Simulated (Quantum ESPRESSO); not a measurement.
# Changing the functional: revPBE, GBRV ultrasoft, PBE files against PBE, 14 surfaces

How far does the work function move when only the functional is swapped on fixed atoms, and is the shift the same for all surfaces?

Set-up. Quantum ESPRESSO 7.5 (pw.x, pp.x): slabs at the tabulated lattice constant, outer layers relaxed under PBE by the unnamed code (PAW) or by pw.x, 16 to 19 Å of vacuum, cold smearing of 0.02 Ry, SCF threshold 1e-7 Ry, k-spacings of 0.17 to 0.35 Å⁻¹ (2π included); slabs of magnetic metals were started with moments, and † marks those that keep one. The work function is the vacuum level of the electrostatic potential less the Fermi level. Covered slabs use open boundaries (ESM, bc1). The reference is PBE with GBRV ultrasoft files; atoms and mesh stay. The files were made under PBE and input_dft overrides the functional.

The runs side by side:

```tsv
surface	PBE, GBRV (eV)	revPBE, GBRV ultrasoft, PBE files (eV)	shift (eV)	cutoff (Ry), new and old	CPU time, new over old
Mo(100), 5 layers + Ga on top	4.28	4.19	−0.09	40, 40	0.4
Al(111), 5 layers + Si on hcp	4.47	4.39	−0.08	40, 40	1.0
Ag(111), 5 layers	4.53	4.37	−0.16	40, 40	1.0
Li(100), 5 layers + B on hollow, sunk into the top layer	4.54	4.42	−0.12	40, 40	0.7
Nb(110), 5 layers	4.55	4.47	−0.08	40, 40	1.0
Cu(100), 7 layers	4.57	4.41	−0.15	40, 40	1.5
Sc(0001), 4 layers + Al on top	4.59	4.52	−0.07	40, 40	0.8
Ta(100), 5 layers + Br on bridge	4.62	4.52	−0.10	40, 40	1.2
Hf(0001), 4 layers + Ga on fcc	4.70	4.62	−0.08	40, 40	0.1
Rh(110), 7 layers	4.72	4.56	−0.16	40, 40	1.0
Ta(110), 5 layers	4.78	4.68	−0.09	40, 40	0.9
K(110), 5 layers + Si on longbridge	4.83	4.77	−0.06	40, 40	1.5
Au(110), 7 layers	4.91	4.77	−0.14	40, 40	0.9
Pt(100), 5 layers + P on bridge	4.92	4.85	−0.08	40, 40	1.1
```

**Reading.** The shift runs from −0.16 eV (Ag(111), 5 layers) to −0.06 eV (K(110), 5 layers + Si on longbridge), with a median of −0.09 eV. It is not rigid: the spread is 0.10 eV. The new level costs 1.0 times the reference's CPU time in the median.

**Limits.** Rows were grouped by their PBE work function; over all 46 surfaces run at this level the shift spans −0.19 to +0.56 eV. Levels carry 0.01 to 0.02 eV of SCF slack. CPU times come from shared hosts of several kinds and are rough.

Wall times in the study that this comes from, which may hold more runs than are used here, on shared hosts:

| program | run | level | formula | atoms | k-mesh | cutoff | hardware | runs | wall time |
| --- | --- | --- | --- | --- | --- | --- | --- | --- | --- |
| Quantum ESPRESSO's pw.x | SCF | PBE | various | 5 to 7 | 8×8×1 to 12×12×1 | 40 Ry | 4 MPI ranks of Arm Neoverse V1 | 6 | 72 s to 17 min each |
| Quantum ESPRESSO's pp.x | post-processing | PBE | various | 5 to 7 | – | – | 4 MPI ranks of Arm Neoverse V1 | 4 | 0.82 to 1.2 s each |
| Quantum ESPRESSO's pw.x | SCF | revPBE | various | 5 to 7 | 8×8×1 to 12×12×1 | 40 Ry | 4 MPI ranks of Arm Neoverse V1 | 4 | 71 s to 7.3 min each |
| Quantum ESPRESSO's pw.x | SCF | PBE | Al5Si; Li5B | 6 | 8×8×1 to 12×12×1 | 40 Ry | 2 MPI ranks of Arm Neoverse V2 | 4 | 75 s to 2.4 min each |
| Quantum ESPRESSO's pp.x | post-processing | PBE | Al5Si; Li5B | 6 | – | – | 2 MPI ranks of Arm Neoverse V2 | 2 | 0.88 to 0.99 s each |
| Quantum ESPRESSO's pw.x | SCF | revPBE | Al5Si; Li5B | 6 | 8×8×1 to 12×12×1 | 40 Ry | 2 MPI ranks of Arm Neoverse V2 | 2 | 74 s to 1.7 min each |
| Quantum ESPRESSO's pw.x | SCF | PBE | various | 5 to 6 | 8×8×1 to 12×12×1 | 40 Ry | 4 MPI ranks of Arm Neoverse V2 | 8 | 40 s to 11 min each |
| Quantum ESPRESSO's pp.x | post-processing | PBE | various | 5 to 6 | – | – | 4 MPI ranks of Arm Neoverse V2 | 5 | 0.75 to 1.1 s each |
| Quantum ESPRESSO's pw.x | SCF | revPBE | various | 5 to 6 | 8×8×1 to 12×12×1 | 40 Ry | 4 MPI ranks of Arm Neoverse V2 | 5 | 41 s to 4.3 min each |
| Quantum ESPRESSO's pp.x | post-processing | revPBE | Ag; Ta | 5 | – | – | 4 MPI ranks of Arm Neoverse V2 | 2 | 0.77 to 0.87 s each |
| Quantum ESPRESSO's pp.x | post-processing | revPBE | Nb; Cu | 5 to 7 | – | – | 4 MPI ranks of Arm Neoverse V1 | 2 | 0.83 s each |
| Quantum ESPRESSO's pw.x | SCF | PBE | Rh | 7 | 8×10×1 | 40 Ry | 8 MPI ranks of Arm Neoverse V2 | 1 | 60 s |
| Quantum ESPRESSO's pp.x | post-processing | PBE | Rh | 7 | – | – | 8 MPI ranks of Arm Neoverse V2 | 1 | 0.83 s |
| Quantum ESPRESSO's pw.x | SCF | revPBE | Rh | 7 | 8×10×1 | 40 Ry | 8 MPI ranks of Arm Neoverse V2 | 1 | 62 s |
| Quantum ESPRESSO's pp.x | post-processing | revPBE | Rh | 7 | – | – | 8 MPI ranks of Arm Neoverse V2 | 1 | 0.82 s |
| Quantum ESPRESSO's pw.x | SCF | PBE | K5Si | 6 | 6×6×1 | 40 Ry | 4 MPI ranks of AMD EPYC 9R14 (Zen 4) | 2 | 2.7 to 2.9 min each |
| Quantum ESPRESSO's pp.x | post-processing | PBE | K5Si | 6 | – | – | 4 MPI ranks of AMD EPYC 9R14 (Zen 4) | 1 | 2.1 s |
| Quantum ESPRESSO's pw.x | SCF | revPBE | K5Si | 6 | 6×6×1 | 40 Ry | 4 MPI ranks of AMD EPYC 9R14 (Zen 4) | 1 | 4 min |
| Quantum ESPRESSO's pw.x | SCF | PBE | Au | 7 | 8×8×1 | 40 Ry | 4 MPI ranks of Intel Xeon Platinum 8259CL at 2.50GHz (Skylake/Cascade Lake) | 1 | 2.1 min |
| Quantum ESPRESSO's pp.x | post-processing | PBE | Au | 7 | – | – | 4 MPI ranks of Intel Xeon Platinum 8259CL at 2.50GHz (Skylake/Cascade Lake) | 1 | 1.9 s |
| Quantum ESPRESSO's pw.x | SCF | revPBE | Au | 7 | 8×8×1 | 40 Ry | 4 MPI ranks of Intel Xeon Platinum 8259CL at 2.50GHz (Skylake/Cascade Lake) | 1 | 1.9 min |
| Quantum ESPRESSO's pp.x | post-processing | revPBE | Au | 7 | – | – | 4 MPI ranks of Intel Xeon Platinum 8259CL at 2.50GHz (Skylake/Cascade Lake) | 1 | 1.9 s |

Each time is that of one step. Some steps read the files of earlier runs, which need not all be listed here.

[Logs are printed without paths, hosts, clocks, repeated set-up lines and the standing remarks that a program may print on its own settings, such as how far it seeks lower states.]
